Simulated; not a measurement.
## Simulated STM of Cu(111)-(2x2)-Na surface alloy

What would an STM show on Cu(111)-(2x2)-Na surface alloy at several biases?

Method: plane-wave DFT, LDA, built-in PAW, in the first sound run; inputs show where later runs differ.

### 1. Starting point

The cell holds 16 atoms: 15 Cu and 1 Na. Its edges and angles: a = 5.105 Å, b = 5.105 Å, c = 24.097 Å, α = 90.0°, β = 90.0°, γ = 60.0°. Vacuum lies along c.

### 2. Relaxing the slab

The structure is relaxed first, because levels and dipoles at a surface follow the positions of the outer atoms.

input.yaml

```yaml
crystal:
  lattice:
    - [5.1053109602, 0.0, 0.0]
    - [2.5526554801, 4.4213289857, 0.0]
    - [0.0, 0.0, 24.0967034153]
  atoms:
    - { symbol: Cu, position: [0.0, 0.0, 0.3527453467] }
    - { symbol: Cu, position: [0.0, 0.5, 0.3527453467] }
    - { symbol: Cu, position: [0.5, 0.0, 0.3527453467] }
    - { symbol: Cu, position: [0.5, 0.5, 0.3527453467] }
    - { symbol: Cu, position: [0.16666667, 0.16666667, 0.4392399362] }
    - { symbol: Cu, position: [0.16666667, 0.66666667, 0.4392399362] }
    - { symbol: Cu, position: [0.66666667, 0.16666667, 0.4392399362] }
    - { symbol: Cu, position: [0.66666667, 0.66666667, 0.4392399362] }
    - { symbol: Cu, position: [0.33333333, 0.33333333, 0.5257345258] }
    - { symbol: Cu, position: [0.33333333, 0.83333333, 0.5257345258] }
    - { symbol: Cu, position: [0.83333333, 0.33333333, 0.5257345258] }
    - { symbol: Cu, position: [0.83333333, 0.83333333, 0.5257345258] }
    - { symbol: Cu, position: [0.0, 0.0, 0.6122291154] }
    - { symbol: Cu, position: [0.0, 0.5, 0.6122291154] }
    - { symbol: Cu, position: [0.5, 0.0, 0.6122291154] }
    - { symbol: Na, position: [0.5, 0.5, 0.6472546533] }
kpoints:
  mp_grid: { grid: [6, 6, 1] }
hamiltonian:
  xc: lda
scf:
  occupations: { method: fermi_dirac, width: 0.1 }
  convergence: { dr2_threshold: 1.0e-08 }
efield:
  axis: 3
  dipole_correction: true
  ramp_position: 0.97
  ramp_width: 0.06
relax:
  f_tol: 0.015
  max_steps: 90
  constraints: [{ sites: [0, 1, 2, 3, 4, 5, 6, 7] }]
output:
  write_potential: true
  write_density: true
  volumetric_format: npy
```

Command:

```console
> dft run input.yaml --threads 4 --pin off --max-ram 12288MiB --backend cpu --events-out ev --progress --plain --runs-dir out
```

Numbers of over 12 decimals in the logs are rounded to 6 here.

The log of the run:

```text
Engine: dft, aarch64-unknown-linux-gnu
Pseudopotentials: kind: paw
Pseudopotential: Cu, paw, valence charge 19, recommended cutoff 420 eV (normal), Cu.paw
Pseudopotential: Na, paw, valence charge 9, recommended cutoff 420 eV (normal), Na.paw
Functional definition: SPW92
  exchange = slater_x
  correlation = pw_c
Crystal: 16 atoms, lattice volume = 543.917 Å³
Basis set: ecut = 420 eV, 10659 PW (Γ)
Bands: 177, of which v1, the nominal top of the filled ones, is band 147 counted from 1 (146 counted from 0)
Symmetry: 6 space group operations
Space group: P3m1 (ITA 156), of the structure as read, at distance tolerance 8.2e-5 Å
k-points: 7 of 36 (time reversal used)
Non-local potential: Cu, projectors of the file, l = 0: 3, l = 1: 2, l = 2: 3, l = 3: 1
Non-local potential: Na, projectors of the file, l = 0: 3, l = 1: 2, l = 2: 1
PAW form: soft (Blöchl's): semilocal exchange-correlation on the pseudo side does not see the compensation charge
PAW frozen core: Cu, regenerated for the run's functional, and the local potential with it (the file was generated under x = pbe(κ = 0.804, μ = 0.219515), c = pbe(β = 0.066725))
PAW frozen core: Na, regenerated for the run's functional, and the local potential with it (the file was generated under x = pbe(κ = 0.804, μ = 0.219515), c = pbe(β = 0.066725))
PAW one-centre angular grid: Cu, 590 points (default); XC on 64 Gauss nodes
PAW one-centre angular grid: Na, 110 points (default); XC on 64 Gauss nodes
Initial density: superposition of atomic densities (neutral atoms: chi_scale 0, normalization atom), corrected by the library's trained network
Initial wavefunctions: pseudopotential atomic-orbital guess
Functional: x = slater, c = lda
SCF iter   1: F=—  HF=-99797.168200 eV  |F-HF|=—  |Δ(HF+E_count)|=         —  Δρ=1.29e-2  dr2=4.27e-1  ethr=1.77e-3  p=0.131 e·Å  D=4.36e-2 V/Å  ΔV_dip=-1.05 eV  dr2_dipole=2.41e-3  V_vac-E_F(+/−)=4.03/5.08 eV  ⟨swp⟩=6.6  Hψ=4988  notcnv=0  defer=92
efield: sawtooth ramp at fractional position 0.9700 (set: `efield.ramp_position`, or a place that a band, a saddle search or an elastic batch's reference lends), width 0.0600; the density the first Hamiltonian is built on has a dipole p = 0.131 e·Å; the dipole correction subtracts the counter field D = 4.36e-2 V/Å, which shifts the + side's vacuum level by -1.05 eV against the − side's; the planar-averaged density in the ramp window peaks in size at 4.9e-5 e/Å³
preconditioner: auto → LDOS  [metal: Δε(μ)=0.218 eV  Ē_g=8.663 eV  σ=0.100 eV  W_gap=0.46  n_scr=114 (ndim 8)  ℏωp=20.9 eV  f_vac=0.603  D(μ)=5.08/eV (n_scr^D=8)  β→1.0]
SCF iter   2: F=—  HF=-99798.072816 eV  |F-HF|=—  |Δ(HF+E_count)|=   9.05e-1  Δρ=3.60e-2  dr2=3.88e0  ethr=1.45e-4  p=0.177 e·Å  D=5.88e-2 V/Å  ΔV_dip=-1.42 eV  dr2_dipole=5.37e-5  V_vac-E_F(+/−)=3.94/5.35 eV  ⟨swp⟩=3.0  Hψ=3167  notcnv=0  defer=118
SCF iter   3: F=—  HF=-99797.077558 eV  |F-HF|=—  |Δ(HF+E_count)|=   9.95e-1  Δρ=2.53e-3  dr2=2.53e-2  ethr=1.45e-4  p=0.169 e·Å  D=5.63e-2 V/Å  ΔV_dip=-1.36 eV  dr2_dipole=2.20e-3  V_vac-E_F(+/−)=3.78/5.13 eV  ⟨swp⟩=3.0  Hψ=2816  notcnv=0  defer=114
SCF iter   4: F=—  HF=-99797.071824 eV  |F-HF|=—  |Δ(HF+E_count)|=   5.73e-3  Δρ=1.06e-3  dr2=4.24e-3  ethr=8.62e-6  p=0.162 e·Å  D=5.40e-2 V/Å  ΔV_dip=-1.30 eV  dr2_dipole=1.39e-4  V_vac-E_F(+/−)=3.81/5.11 eV  ⟨swp⟩=2.3  Hψ=1781  notcnv=0  defer=114
SCF iter   5: F=—  HF=-99797.071389 eV  |F-HF|=—  |Δ(HF+E_count)|=   4.34e-4  Δρ=7.70e-4  dr2=1.94e-3  ethr=1.44e-6  p=0.166 e·Å  D=5.52e-2 V/Å  ΔV_dip=-1.33 eV  dr2_dipole=1.64e-10  V_vac-E_F(+/−)=3.80/5.13 eV  ⟨swp⟩=2.3  Hψ=1835  notcnv=0  defer=114
SCF iter   6: F=—  HF=-99797.071039 eV  |F-HF|=—  |Δ(HF+E_count)|=   3.50e-4  Δρ=1.14e-4  dr2=5.63e-5  ethr=6.58e-7  p=0.165 e·Å  D=5.50e-2 V/Å  ΔV_dip=-1.33 eV  dr2_dipole=1.18e-6  V_vac-E_F(+/−)=3.80/5.13 eV  ⟨swp⟩=2.4  Hψ=1672  notcnv=0  defer=114
SCF iter   7: F=—  HF=-99797.071003 eV  |F-HF|=—  |Δ(HF+E_count)|=   3.61e-5  Δρ=6.64e-5  dr2=1.76e-5  ethr=1.91e-8  p=0.165 e·Å  D=5.50e-2 V/Å  ΔV_dip=-1.33 eV  dr2_dipole=5.19e-11  V_vac-E_F(+/−)=3.80/5.13 eV  ⟨swp⟩=3.0  Hψ=2327  notcnv=0  defer=114
SCF iter   8: F=—  HF=-99797.071136 eV  |F-HF|=—  |Δ(HF+E_count)|=   1.33e-4  Δρ=1.47e-5  dr2=1.25e-6  ethr=5.97e-9  p=0.165 e·Å  D=5.50e-2 V/Å  ΔV_dip=-1.33 eV  dr2_dipole=1.19e-8  V_vac-E_F(+/−)=3.80/5.13 eV  ⟨swp⟩=2.0  Hψ=1729  notcnv=0  defer=114
SCF iter   9: F=—  HF=-99797.071137 eV  |F-HF|=—  |Δ(HF+E_count)|=   9.68e-7  Δρ=5.15e-6  dr2=1.12e-7  ethr=4.27e-10  p=0.165 e·Å  D=5.50e-2 V/Å  ΔV_dip=-1.33 eV  dr2_dipole=9.91e-11  V_vac-E_F(+/−)=3.80/5.13 eV  ⟨swp⟩=2.0  Hψ=1809  notcnv=0  defer=114
SCF iter  10: F=—  HF=-99797.071138 eV  |F-HF|=—  |Δ(HF+E_count)|=   3.00e-7  Δρ=3.29e-6  dr2=3.44e-8  ethr=3.80e-11  p=0.165 e·Å  D=5.50e-2 V/Å  ΔV_dip=-1.33 eV  dr2_dipole=2.94e-11  V_vac-E_F(+/−)=3.80/5.13 eV  ⟨swp⟩=2.0  Hψ=1779  notcnv=0  defer=114
SCF iter  11: F=-99797.071138 eV  HF=-99797.071138 eV  |F-HF|=1.76e-9  |Δ(HF+E_count)|=   3.29e-8  Δρ=1.50e-6  dr2=7.90e-9  ethr=3.40e-12  p=0.165 e·Å  D=5.50e-2 V/Å  ΔV_dip=-1.33 eV  dr2_dipole=1.02e-11  V_vac-E_F(+/−)=3.80/5.13 eV  ⟨swp⟩=7.6  Hψ=8358  notcnv=0
SCF 1 converged in 11 iterations: F = -99797.071138 eV  dr2 = 7.90e-9
  greatest PAW one-centre occupation: 1.000 electrons in one spin orbital (limit 2), on the Cu atom at site 14 (counted from 0), in its partial waves of l = 0
relax step   1: F+E_penalty+E_count = -99797.07113765 eV  Δ(F+E_penalty+E_count) = +0.000e0 eV  max|allowed force component| = 8.779e-1 eV/Å  Δτ_max = 0.0000 Å  (11 SCF iters, accepted)
Initial density: handed on by an earlier stage of this run
Initial wavefunctions: those handed on with the density
iter 1 solved again at ethr=1.59e-4 eV; its pass at ethr=3.10e-3 eV (dr2=4.67e-1 eV) is discarded
SCF iter   1: F=—  HF=-99797.496663 eV  |F-HF|=—  |Δ(HF+E_count)|=         —  Δρ=1.05e-2  dr2=4.20e-1  ethr=1.59e-4  p=0.165 e·Å  D=5.50e-2 V/Å  ΔV_dip=-1.33 eV  dr2_dipole=5.78e-2  V_vac-E_F(+/−)=3.80/5.12 eV  ⟨swp⟩=1.6  Hψ=4572  notcnv=0  defer=107
efield: sawtooth ramp at fractional position 0.9700 (set: `efield.ramp_position`, or a place that a band, a saddle search or an elastic batch's reference lends), width 0.0600; the density the first Hamiltonian is built on has a dipole p = 0.165 e·Å; the dipole correction subtracts the counter field D = 5.50e-2 V/Å, which shifts the + side's vacuum level by -1.33 eV against the − side's; the planar-averaged density in the ramp window peaks in size at 1.4e-5 e/Å³
[...]
preconditioner: auto → LDOS  [insulator: Δε(μ)=0.346 eV  Ē_g=8.745 eV  σ=0.100 eV  W_gap=0.57  n_scr=114 (ndim 8)  ℏωp=20.9 eV  f_vac=0.608  D(μ)=4.12/eV (n_scr^D=8)  ε∞_Penn≈6.7  β→1.0]
SCF iter   2: F=—  HF=-99797.545891 eV  |F-HF|=—  |Δ(HF+E_count)|=   6.54e-6  Δρ=3.03e-4  dr2=1.56e-3  ethr=5.48e-7  p=0.262 e·Å  D=8.70e-2 V/Å  ΔV_dip=-2.10 eV  dr2_dipole=5.60e-4  V_vac-E_F(+/−)=3.06/5.16 eV  ⟨swp⟩=2.0  Hψ=1942  notcnv=0  defer=118
SCF iter   3: F=—  HF=-99797.545886 eV  |F-HF|=—  |Δ(HF+E_count)|=   4.80e-6  Δρ=4.04e-4  dr2=5.21e-4  ethr=5.29e-7  p=0.260 e·Å  D=8.65e-2 V/Å  ΔV_dip=-2.09 eV  dr2_dipole=8.68e-6  V_vac-E_F(+/−)=3.07/5.15 eV  ⟨swp⟩=2.0  Hψ=1796  notcnv=0  defer=118
SCF iter   4: F=—  HF=-99797.545792 eV  |F-HF|=—  |Δ(HF+E_count)|=   9.42e-5  Δρ=3.77e-5  dr2=6.48e-6  ethr=1.77e-7  p=0.261 e·Å  D=8.67e-2 V/Å  ΔV_dip=-2.09 eV  dr2_dipole=6.01e-7  V_vac-E_F(+/−)=3.07/5.15 eV  ⟨swp⟩=2.0  Hψ=1800  notcnv=0  defer=118
SCF iter   5: F=—  HF=-99797.545949 eV  |F-HF|=—  |Δ(HF+E_count)|=   1.58e-4  Δρ=2.27e-5  dr2=2.15e-6  ethr=2.20e-9  p=0.261 e·Å  D=8.69e-2 V/Å  ΔV_dip=-2.09 eV  dr2_dipole=2.09e-7  V_vac-E_F(+/−)=3.06/5.15 eV  ⟨swp⟩=3.0  Hψ=2291  notcnv=0  defer=118
SCF iter   6: F=—  HF=-99797.545949 eV  |F-HF|=—  |Δ(HF+E_count)|=   2.82e-8  Δρ=1.04e-5  dr2=4.90e-7  ethr=7.31e-10  p=0.261 e·Å  D=8.69e-2 V/Å  ΔV_dip=-2.09 eV  dr2_dipole=1.08e-7  V_vac-E_F(+/−)=3.06/5.15 eV  ⟨swp⟩=2.1  Hψ=2121  notcnv=0  defer=118
SCF iter   7: F=—  HF=-99797.545949 eV  |F-HF|=—  |Δ(HF+E_count)|=   2.47e-8  Δρ=4.00e-6  dr2=6.96e-8  ethr=1.67e-10  p=0.261 e·Å  D=8.70e-2 V/Å  ΔV_dip=-2.10 eV  dr2_dipole=6.86e-9  V_vac-E_F(+/−)=3.06/5.15 eV  ⟨swp⟩=2.0  Hψ=1678  notcnv=0  defer=118
SCF iter   8: F=—  HF=-99797.545949 eV  |F-HF|=—  |Δ(HF+E_count)|=   4.19e-9  Δρ=2.29e-6  dr2=2.21e-8  ethr=2.37e-11  p=0.261 e·Å  D=8.70e-2 V/Å  ΔV_dip=-2.10 eV  dr2_dipole=1.06e-9  V_vac-E_F(+/−)=3.06/5.15 eV  ⟨swp⟩=2.6  Hψ=1709  notcnv=0  defer=118
SCF iter   9: F=-99797.545949 eV  HF=-99797.545949 eV  |F-HF|=2.69e-9  |Δ(HF+E_count)|=   1.99e-9  Δρ=5.14e-7  dr2=1.98e-9  ethr=3.40e-12  p=0.261 e·Å  D=8.70e-2 V/Å  ΔV_dip=-2.10 eV  dr2_dipole=3.02e-10  V_vac-E_F(+/−)=3.06/5.15 eV  ⟨swp⟩=9.0  Hψ=7975  notcnv=0
SCF 5 converged in 9 iterations: F = -99797.545949 eV  dr2 = 1.98e-9
  greatest PAW one-centre occupation: 1.000 electrons in one spin orbital (limit 2), on the Cu atom at site 0 (counted from 0), in its partial waves of l = 0
relax step   5: F+E_penalty+E_count = -99797.54594946 eV  Δ(F+E_penalty+E_count) = -1.126e-3 eV  max|allowed force component| = 1.004e-2 eV/Å  Δτ_max = 0.0351 Å  (9 SCF iters, accepted)
NSCF: frozen V_eff on 7 k-points
the band table was solved once a step of the walk had ended and its energy, with any forces and stress, was formed, with the checks that follow a solve (5469 applications of the Hamiltonian). They found nothing against the state; the energy, forces and stress were not computed again (output.eigenvalues in the input reference)
WARN: The output density's exchange-correlation potential varies sharply where the density is thin. Do not read a vacuum level from v_tot or v_xc, or from such a field of the output density. On a cell that repeats whose density bears no net charge and no dipole along the vacuum's axis use v_es (v_loc + v_h of the components); under efield.dipole_correction with no amplitude use v_es + v_field, which holds any externa [...]
SCF converged after 9 iterations
Free energy (F): -99797.545949 eV
Harris-Foulkes:  -99797.545949 eV  (|F-HF|=2.69e-9)
Internal energy: -99797.404616 eV  (E = F + TS)
E sigma→0 (E₀):  -99797.475283 eV
Entropy (-TS):   -0.141334 eV (-8.833 meV/atom)
Fermi energy:    2.876478 eV
Dipole field:    D = 0.086967 V/Å  (p = 0.261413 e·Å, saw-weighted, corrected)
Work function:   Φ+ = 3.0585 eV   Φ− = 5.1542 eV
Levels:          The Fermi level and band energies are counted from a zero that moves with the ramp; work functions are not
--- Per-component energies (eV) ---
  E_band       = -9484.391325
  E_kinetic    = 4629.855289
  E_local      = -694352.577520  (includes V_loc(G=0)·N_el)
  E_nonlocal   = 6040.354411
  E_hartree    = 341399.722236
  E_xc         = -1368.850021
  E_vxc        = -1775.404403  (∫ρ·V_xc dr)
  E_paw        = -24154.121896  (= ΣΔE_a)
  E_vpaw       = -6840.992795  (= ΣTr[D̂ρ^β])
  E_aug_tail   = 0.003021  (compensation charges beyond the density's cutoff)
  E_efield     = 0.011367  (sawtooth field / dipole correction)
  E_vefield    = 14.919740  (∫n·V_field dr)
  E_ewald      = 268001.312706
  E_core_change = 6.885791  (= ΣΔE_core)
  E_smearing   = -0.141334  (= −TS)
  E_closure    = 0.000000  (closes the sum)
  Σ components = -99797.545949   (vs F -99797.545949, Δ=0.00e0)
--- Forces (eV/Å), atoms counted from 1 ---
  atom   1  Cu     0.00606118     0.00349942     0.50726516
  atom   2  Cu     0.00000000    -0.00699885     0.50726516
  atom   3  Cu    -0.00606118     0.00349942     0.50726516
  atom   4  Cu     0.00000000    -0.00000000     0.47979665
  atom   5  Cu    -0.00000000    -0.00000000    -0.44302600
  atom   6  Cu     0.00958965    -0.00553659    -0.51842009
  atom   7  Cu    -0.00000000     0.01107318    -0.51842009
  atom   8  Cu    -0.00958965    -0.00553659    -0.51842009
  atom   9  Cu    -0.00869230    -0.00501850    -0.00290104
  atom  10  Cu     0.00000000     0.01003700    -0.00290104
  atom  11  Cu     0.00869230    -0.00501850    -0.00290104
  atom  12  Cu    -0.00000000    -0.00000000     0.00150894
  atom  13  Cu    -0.00213375    -0.00123192     0.00294101
  atom  14  Cu     0.00000000     0.00246384     0.00294101
  atom  15  Cu     0.00213375    -0.00123192     0.00294101
  atom  16  Na    -0.00000000    -0.00000000    -0.00414177
  max |Σ_I F_I| component: 7.93e-4 eV/Å
--- Band table (eV; the first three rows and the last of 7) ---
  k-point 0: bands = [... 143 lower, 2.5074, 2.7094, 2.7094, 2.7130, 3.6490, 3.7689, 3.7689, 4.2433, ... 26 higher]
  k-point 1: bands = [... 143 lower, 1.9984, 2.3099, 2.6817, 2.7336, 3.1724, 3.4200, 3.5614, 3.9446, ... 26 higher]
  k-point 2: bands = [... 143 lower, 1.4397, 2.4758, 2.7238, 2.7502, 2.8268, 3.4253, 3.5341, 4.2348, ... 26 higher]
  k-point 6: bands = [... 143 lower, 1.2928, 1.3568, 2.1881, 2.2622, 2.4862, 4.1531, 4.1535, 4.6747, ... 26 higher]
--- Relaxed structure (5 steps of the walk, 5 accepted, 0 SCFs on fresh bases) ---
  F+E_penalty+E_count = -99797.54594946 eV   max|allowed force component| = 1.004e-2 eV/Å
  atoms:
    - { symbol: Cu, position: [0.0, 0.0, 0.3527453467] }
    - { symbol: Cu, position: [-2.7755575615628914e-17, 0.5, 0.3527453467] }
    - { symbol: Cu, position: [0.500000, 0.0, 0.3527453467] }
    - { symbol: Cu, position: [0.5, 0.5, 0.3527453467] }
    - { symbol: Cu, position: [0.166667, 0.166667, 0.4392399362] }
    - { symbol: Cu, position: [0.166667, 0.666667, 0.4392399362] }
    - { symbol: Cu, position: [0.666667, 0.166667, 0.4392399362] }
    - { symbol: Cu, position: [0.666667, 0.666667, 0.4392399362] }
    - { symbol: Cu, position: [0.336275, 0.336275, 0.521102] }
    - { symbol: Cu, position: [0.336275, 0.827450, 0.521102] }
    - { symbol: Cu, position: [0.827450, 0.336275, 0.521102] }
    - { symbol: Cu, position: [0.833333, 0.833333, 0.520417] }
    - { symbol: Cu, position: [-5.0469750182979885e-5, -5.046975018297363e-5, 0.600209] }
    - { symbol: Cu, position: [-5.0469750183052e-5, 0.500101, 0.600209] }
    - { symbol: Cu, position: [0.500101, -5.046975018297363e-5, 0.600209] }
    - { symbol: Na, position: [0.5, 0.5, 0.655319] }
```

Wall time 92 s (4 threads of Arm Neoverse V2, shared host); peak memory 2.2 GiB.

The steps of the relaxation:

```
step  energy less that of the first step (eV)  largest force component (eV/Å)
   1                                   0.0000                          0.8779
   2                                  -0.3077                          0.5748
   3                                  -0.4630                          0.1743
   4                                  -0.4737                          0.0552
   5                                  -0.4748                          0.0100
```

The run keeps the 6 symmetry operations that it works with, so distortions that break them were not tested.

The atoms that moved most (Å):

| atom | dx | dy | dz | length |
| --- | --- | --- | --- | --- |
| Cu15 | 0.000 | 0.000 | -0.290 | 0.290 |
| Cu13 | 0.000 | 0.000 | -0.290 | 0.290 |
| Cu14 | 0.000 | 0.000 | -0.290 | 0.290 |
| Na16 | 0.000 | 0.000 | 0.194 | 0.194 |
| Cu12 | 0.000 | 0.000 | -0.128 | 0.128 |
| Cu9 | 0.023 | 0.013 | -0.112 | 0.115 |
| Cu11 | -0.023 | 0.013 | -0.112 | 0.115 |
| Cu10 | 0.000 | -0.026 | -0.112 | 0.115 |

The relaxed structure:

```cif
data_structure
_symmetry_space_group_name_H-M 'P 1'
_symmetry_Int_Tables_number 1
_cell_length_a 5.1053
_cell_length_b 5.1053
_cell_length_c 24.0967
_cell_angle_alpha 90.000
_cell_angle_beta 90.000
_cell_angle_gamma 60.000
_cell_volume 543.92
loop_
_atom_site_label
_atom_site_type_symbol
_atom_site_fract_x
_atom_site_fract_y
_atom_site_fract_z
_atom_site_occupancy
Cu1 Cu 0.00000 0.00000 0.35275 1
Cu2 Cu 0.00000 0.50000 0.35275 1
Cu3 Cu 0.50000 0.00000 0.35275 1
Cu4 Cu 0.50000 0.50000 0.35275 1
Cu5 Cu 0.16667 0.16667 0.43924 1
Cu6 Cu 0.16667 0.66667 0.43924 1
Cu7 Cu 0.66667 0.16667 0.43924 1
Cu8 Cu 0.66667 0.66667 0.43924 1
Cu9 Cu 0.33628 0.33628 0.52110 1
Cu10 Cu 0.33628 0.82745 0.52110 1
Cu11 Cu 0.82745 0.33628 0.52110 1
Cu12 Cu 0.83333 0.83333 0.52042 1
Cu13 Cu 0.99995 0.99995 0.60021 1
Cu14 Cu 0.99995 0.50010 0.60021 1
Cu15 Cu 0.50010 0.99995 0.60021 1
Na16 Na 0.50000 0.50000 0.65532 1
```

This step gave:

* energy at zero smearing: -99797.4753 eV
* work function, upper face: 3.059 eV
* work function, lower face: 5.154 eV
* dipole along the normal: 0.2614 e·Å
* step between the vacuum levels: -2.096 eV

The relaxation took 5 steps and lowered the energy by 0.47 eV; the largest force on the free atoms ends at 0.010 eV/Å.

The work function of the upper face is 3.06 eV.

(Part 1 of 4 ends here.)

[Logs are printed without paths, hosts, clocks, repeated set-up lines and the standing remarks that a program may print on its own settings, such as how far it seeks lower states.]

[Hosts, paths, dates, database ids (printed as entryN), source tags and the programs' standing remarks are cut or masked in the printed files.]
